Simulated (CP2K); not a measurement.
## Near-edge X-ray absorption of methyl acetate by TDDFT

Aim: the absorption lines of gas-phase methyl acetate (O K edge), atom by atom, and how they depend on functional, basis and the core-level correction.

Calculated with CP2K 2026.2; linear-response TDDFT with core-valence separation, all-electron GAPW.

Most raw output is cut from this account.

### 1. Set-up

Bond lengths: C1–O2 1.428 Å, O2–C3 1.361 Å, C3–C4 1.498 Å, C3–O5 1.223 Å, C1–H6 1.095 Å, C1–H7 1.094 Å, C1–H8 1.095 Å, C4–H9 1.094 Å, C4–H10 1.093 Å, C4–H11 1.093 Å. Angles: C1–O2–C3 113.9°, O2–C1–H6 110.5°, O2–C1–H7 108.0°, O2–C1–H8 110.5°, H6–C1–H7 108.4°, H6–C1–H8 110.8°, H7–C1–H8 108.4°, O2–C3–C4 110.0°, O2–C3–O5 125.6°, C4–C3–O5 124.4°, C3–C4–H9 109.4°, C3–C4–H10 109.8°, C3–C4–H11 109.8°, H9–C4–H10 108.6°.

### 2. Geometry

The start structure is a rough guess, built from the bonding pattern.

Input file run.inp:

```
&GLOBAL
  PROJECT mol
  RUN_TYPE GEO_OPT
  PRINT_LEVEL LOW
  PREFERRED_DIAG_LIBRARY SCALAPACK
&END GLOBAL
&MOTION
  &GEO_OPT
    OPTIMIZER BFGS
    MAX_ITER 60
    MAX_FORCE 6.0E-4
    MAX_DR 6.0E-3
    RMS_DR 3.0E-3
  &END GEO_OPT
&END MOTION
&FORCE_EVAL
  &DFT
    BASIS_SET_FILE_NAME BASIS_MOLOPT_UZH
    POTENTIAL_FILE_NAME POTENTIAL_UZH
    CHARGE 0
    &MGRID
      CUTOFF 320
      REL_CUTOFF 40
    &END MGRID
    &SCF
      EPS_SCF 1.0E-6
      MAX_SCF 60
    &END SCF
    &XC
      &XC_FUNCTIONAL PBE
      &END XC_FUNCTIONAL
    &END XC
  &END DFT
  &SUBSYS
    &CELL
      ABC 12 12 12
      PERIODIC XYZ
    &END CELL
    &TOPOLOGY
      &CENTER_COORDINATES
      &END CENTER_COORDINATES
    &END TOPOLOGY
    &COORD
      C     1.820600    0.267300    0.148300
      O     0.469100    0.160000    0.597100
      C    -0.420600   -0.120400   -0.394200
      C    -1.804900   -0.213100    0.170800
      O    -0.143800   -0.276000   -1.575100
      H     1.921300    1.083700   -0.573700
      H     2.448500    0.492400    1.014900
      H     2.156700   -0.679400   -0.286200
      H    -2.510500   -0.438600   -0.634000
      H    -2.085600    0.741500    0.622600
      H    -1.850800   -1.017400    0.909400
    &END COORD
    &KIND C
      BASIS_SET TZV2P-MOLOPT-PBE-GTH-q4
      POTENTIAL GTH-PBE-q4
    &END KIND
    &KIND O
      BASIS_SET TZV2P-MOLOPT-PBE-GTH-q6
      POTENTIAL GTH-PBE-q6
    &END KIND
    &KIND H
      BASIS_SET TZV2P-MOLOPT-PBE-GTH-q1
      POTENTIAL GTH-PBE-q1
    &END KIND
  &END SUBSYS
&END FORCE_EVAL
```

Command:

```
> OMP_NUM_THREADS=4 cp2k.psmp -i run.inp -o run.out
```

Elapsed: 3.8 min, on 4 threads of Arm Neoverse N1, shared host; peak memory 1.1 GiB; 10 min of CPU time.

The optimisation converged. Bond lengths (Å): C1–O2 1.450, O2–C3 1.367, C3–C4 1.508, C3–O5 1.219, C–H 1.093 to 1.098.

### 3. O K edge, PBEh(45%), aug-cc-pVDZ

One atom of each bonding pattern is excited: O2 (bonded to 2 C) and O5 (bonded to C).

Input file run.inp:

```
&GLOBAL
  PROJECT mol
  RUN_TYPE ENERGY
  PRINT_LEVEL LOW
  PREFERRED_DIAG_LIBRARY SCALAPACK
&END GLOBAL
&FORCE_EVAL
  &DFT
    BASIS_SET_FILE_NAME EMSL_BASIS_SETS
    POTENTIAL_FILE_NAME POTENTIAL
    AUTO_BASIS RI_XAS MEDIUM
    CHARGE 0
    &MGRID
      CUTOFF 300
      REL_CUTOFF 50
      NGRIDS 5
    &END MGRID
    &QS
      METHOD GAPW
    &END QS
    &POISSON
      PERIODIC NONE
      PSOLVER WAVELET
    &END POISSON
    &SCF
      SCF_GUESS ATOMIC
      EPS_SCF 1.0E-07
      MAX_SCF 60
    &END SCF
    &XC
      &XC_FUNCTIONAL
        &HYB_GGA_XC_PBEH
          _BETA 0.45
        &END HYB_GGA_XC_PBEH
      &END XC_FUNCTIONAL
      &HF
        FRACTION 0.45
        &MEMORY
          MAX_MEMORY 6000
        &END MEMORY
      &END HF
    &END XC
    &XAS_TDP
      &DONOR_STATES
        DEFINE_EXCITED BY_INDEX
        ATOM_LIST 2 5
        STATE_TYPES 1s 1s
        N_SEARCH 5
        LOCALIZE
      &END DONOR_STATES
      TAMM_DANCOFF T
      N_EXCITED 30
      GRID O 150 200
      &KERNEL
        RI_REGION 3
        &XC_FUNCTIONAL
          &HYB_GGA_XC_PBEH
            _BETA 0.45
          &END HYB_GGA_XC_PBEH
        &END XC_FUNCTIONAL
        &EXACT_EXCHANGE
          FRACTION 0.45
        &END EXACT_EXCHANGE
      &END KERNEL
    &END XAS_TDP
    &LOCALIZE
    &END LOCALIZE
  &END DFT
  &SUBSYS
    &CELL
      ABC 13 13 13
      PERIODIC NONE
    &END CELL
    &TOPOLOGY
      &CENTER_COORDINATES
      &END CENTER_COORDINATES
    &END TOPOLOGY
    &COORD
      C     1.851201    0.258926    0.107485
      O     0.483275    0.165731    0.579841
      C    -0.437471   -0.119639   -0.389043
      C    -1.824054   -0.204293    0.196935
      O    -0.141717   -0.280179   -1.561067
      H     1.944755    1.060112   -0.636404
      H     2.448905    0.480775    0.996115
      H     2.163882   -0.689036   -0.347849
      H    -2.542105   -0.427022   -0.596948
      H    -2.086348    0.742778    0.686048
      H    -1.860323   -0.988153    0.964888
    &END COORD
    &KIND C
      BASIS_SET aug-cc-pVDZ
      POTENTIAL ALL
    &END KIND
    &KIND O
      BASIS_SET aug-cc-pVDZ
      POTENTIAL ALL
    &END KIND
    &KIND H
      BASIS_SET aug-cc-pVDZ
      POTENTIAL ALL
    &END KIND
  &END SUBSYS
&END FORCE_EVAL
```

Wall time 69 s (4 threads); peak memory 1.9 GiB.

169 basis functions. The leading line of an atom is its first one with 35 % of the strongest within 2.5 eV of its lowest line over the strength cut. The first lines with a strength over 0.0015, states within 0.01 eV together:

```tsv
atom	energy (eV)	states	strength, one atom
O2 (bonded to 2 C)	530.89	1	0.0168
	532.30	1	0.0213
	532.57	1	0.0062
	533.52	1	0.0040
	533.78	1	0.0027
	534.32	1	0.0022
	534.70	1	0.0066
O5 (bonded to C)	527.46	1	0.0406
	533.47	1	0.0028
	533.96	1	0.0032
	534.91	1	0.0048
	535.23	1	0.0032
	535.44	1	0.0031
	536.16	1	0.0054
```

On this uncorrected scale the thresholds (GW2X ionisation energy less its shift, from the run below) lie at O2 534.4 and O5 532.8 eV; lines above them are discretised continuum.

Broadened with Gaussians of full width 0.5 eV, alike atoms added (oscillator strength per eV; rows of zeros left out):

```tsv
E (eV)	sum	O2	O5
527.00	0.007	0.000	0.007
527.25	0.046	0.000	0.046
527.50	0.075	0.000	0.075
527.75	0.031	0.000	0.031
528.00	0.003	0.000	0.003
530.50	0.006	0.006	0.000
530.75	0.026	0.026	0.000
531.00	0.028	0.027	0.000
531.25	0.008	0.007	0.000
531.50	0.001	0.001	0.000
531.75	0.003	0.001	0.001
532.00	0.019	0.015	0.003
532.25	0.047	0.043	0.005
532.50	0.041	0.036	0.004
532.75	0.016	0.012	0.003
533.00	0.004	0.002	0.002
533.25	0.008	0.004	0.004
533.50	0.019	0.011	0.008
533.75	0.021	0.010	0.010
534.00	0.014	0.006	0.008
534.25	0.010	0.007	0.003
534.50	0.017	0.013	0.004
534.75	0.036	0.025	0.010
535.00	0.056	0.042	0.014
535.25	0.052	0.039	0.013
535.50	0.035	0.026	0.009
535.75	0.027	0.021	0.006
536.00	0.029	0.017	0.011
536.25	0.027	0.013	0.014
536.50	0.023	0.013	0.010
536.75	0.021	0.011	0.010
537.00	0.020	0.009	0.011
537.25	0.020	0.008	0.011
537.50	0.015	0.005	0.010
537.75	0.020	0.006	0.014
538.00	0.025	0.004	0.020
538.25	0.019	0.004	0.015
```

### 4. GW2X correction, O K edge

Changed: GW2X switched on. The orbitals of the earlier run with this functional and basis are copied in, so most of the SCF is skipped.

Changes to run.inp since step 3:

```diff
@@ -25,3 +25,3 @@
     &SCF
-      SCF_GUESS ATOMIC
+      SCF_GUESS RESTART
       EPS_SCF 1.0E-07
@@ -64,2 +64,4 @@
       &END KERNEL
+      &GW2X
+      &END GW2X
     &END XAS_TDP
```

It took 25 s on 4 threads; peak memory 1.9 GiB.

The closing ENERGY line (-266.855 Ha) differs from the SCF total energy (-268.136 Ha); it is printed after the GW2X step and isn't used here.

Against PBEh(45%) in aug-cc-pVDZ, the leading lines move by +4.65 eV (O2, to 535.54) and +4.93 eV (O5, to 532.39).

```tsv
atom	GW2X shift (eV)	core ionisation energy (eV)	leading line (eV)	term value (eV)
O2	4.65	539.01	535.54	3.47
O5	4.93	537.71	532.39	5.32
```

### 5. Another functional, O K edge

Changed: functional from PBEh(45%) to BHandHLYP.

Changes to run.inp since step 3:

```diff
@@ -31,8 +31,7 @@
       &XC_FUNCTIONAL
-        &HYB_GGA_XC_PBEH
-          _BETA 0.45
-        &END HYB_GGA_XC_PBEH
+        &HYB_GGA_XC_BHANDHLYP
+        &END HYB_GGA_XC_BHANDHLYP
       &END XC_FUNCTIONAL
       &HF
-        FRACTION 0.45
+        FRACTION 0.5
         &MEMORY
@@ -56,8 +55,7 @@
         &XC_FUNCTIONAL
-          &HYB_GGA_XC_PBEH
-            _BETA 0.45
-          &END HYB_GGA_XC_PBEH
+          &HYB_GGA_XC_BHANDHLYP
+          &END HYB_GGA_XC_BHANDHLYP
         &END XC_FUNCTIONAL
         &EXACT_EXCHANGE
-          FRACTION 0.45
+          FRACTION 0.5
         &END EXACT_EXCHANGE
```

Run time: 70 s. Hardware: 4 threads; peak memory 1.9 GiB; 3.2 min of CPU time.

Against PBEh(45%) in aug-cc-pVDZ, the leading lines move by +2.74 eV (O2, to 533.63) and +2.57 eV (O5, to 530.03); the strength of O2's goes from 0.0168 to 0.0182. The next line of O2 over the strength cut lies 1.18 eV higher, against 1.41.

### 6. Another basis, O K edge

Changed: basis from aug-cc-pVDZ to aug-pc-1.

Changes to run.inp since step 3:

```diff
@@ -91,3 +91,3 @@
     &KIND C
-      BASIS_SET aug-cc-pVDZ
+      BASIS_SET aug-pc-1
       POTENTIAL ALL
@@ -95,3 +95,3 @@
     &KIND O
-      BASIS_SET aug-cc-pVDZ
+      BASIS_SET aug-pc-1
       POTENTIAL ALL
@@ -99,3 +99,3 @@
     &KIND H
-      BASIS_SET aug-cc-pVDZ
+      BASIS_SET aug-pc-1
       POTENTIAL ALL
```

Run time: 70 s. Hardware: 4 threads; peak memory 1.9 GiB.

Against PBEh(45%) in aug-cc-pVDZ, the leading lines move by -0.58 eV (O2, to 530.31) and -0.54 eV (O5, to 526.92).

```tsv
atom	energy (eV)	states	strength, one atom
O2 (bonded to 2 C)	530.31	1	0.0175
	531.71	1	0.0214
	531.97	1	0.0065
	532.88	1	0.0039
O5 (bonded to C)	526.92	1	0.0420
	532.83	1	0.0029
	533.14	1	0.0015
	533.82	1	0.0031
```

### 7. Full TDDFT, O K edge

Changed: the Tamm–Dancoff approximation dropped. The orbitals of the earlier run with this functional and basis are copied in, so most of the SCF is skipped.

Changes to run.inp since step 3:

```diff
@@ -25,3 +25,3 @@
     &SCF
-      SCF_GUESS ATOMIC
+      SCF_GUESS RESTART
       EPS_SCF 1.0E-07
@@ -50,3 +50,3 @@
       &END DONOR_STATES
-      TAMM_DANCOFF T
+      TAMM_DANCOFF F
       N_EXCITED 30
```

Run time: 22 s. Hardware: 4 threads; peak memory 1.9 GiB; 62 s of CPU time.

Against PBEh(45%) in aug-cc-pVDZ, the leading lines stay where they were.

### 8. A changed run, O K edge

In this try the input is made faulty on purpose, to show what that does.

Changes to run.inp since step 3:

```diff
@@ -91,3 +91,3 @@
     &KIND C
-      BASIS_SET aug-cc-pVDZ
+      BASIS_SET 3-21G*
       POTENTIAL ALL
@@ -95,3 +95,3 @@
     &KIND O
-      BASIS_SET aug-cc-pVDZ
+      BASIS_SET 3-21G*
       POTENTIAL ALL
@@ -99,3 +99,3 @@
     &KIND H
-      BASIS_SET aug-cc-pVDZ
+      BASIS_SET 3-21G*
       POTENTIAL ALL
```

It took 38 s on 4 threads; peak memory 1.3 GiB.

The input has a fault: the basis is far too small. Against PBEh(45%) in aug-cc-pVDZ, the leading lines move by -2.56 eV (O2, to 528.33) and -2.91 eV (O5, to 524.55); the strength of O2's goes from 0.0168 to 0.0152. The next line of O2 over the strength cut lies 1.54 eV higher, against 1.41.

```tsv
atom	energy (eV)	states	strength, one atom
O2 (bonded to 2 C)	528.33	1	0.0152
	529.87	1	0.0352
	532.26	1	0.0391
	533.53	1	0.0026
O5 (bonded to C)	524.55	1	0.0415
	531.53	1	0.0084
	532.00	1	0.0119
	532.76	1	0.0026
```

### 9. The O K edge level by level

```tsv
level	exact exchange (%)	O2 (eV)	O5 (eV)
PBEh(45%)	45	530.89	527.46
BHandHLYP	50	533.63	530.03
PBEh(45%) + GW2X	45	535.54	532.39
```

Leading lines.

### 10. Summary of results

```json
{"O 1s ionisation energy, PBEh(45%) + GW2X": "O2 539.01 and O5 537.71 eV", "O K edge, leading lines, PBEh(45%) + GW2X": "O2 535.54 eV and O5 532.39 eV"}
```

**Reading.** At the O K edge the leading line of O2 moves from 530.9 eV (PBEh(45%)) to 533.6 eV (BHandHLYP); with GW2X it lies at 535.5 eV (PBEh(45%)). At PBEh(45%) + GW2X the leading lines run from O5 (bonded to C) to O2 (bonded to 2 C) over 3.15 eV. Lines are vertical, at one geometry, with no vibrational structure. GW2X ionisation energies and lines can be off by 1 to 2 eV either way, and a good line position may hide errors that cancel. These values hold no scalar relativity, about 0.4 eV for O 1s. Rydberg lines, and the discretised continuum above threshold, depend on the basis and the box.

[Logs are printed without paths, hosts, clocks, repeated set-up lines and the standing remarks that a program may print on its own settings, such as how far it seeks lower states.]

[Hosts, paths, dates, database ids (printed as entryN), source tags and the programs' standing remarks are cut or masked in the printed files.]
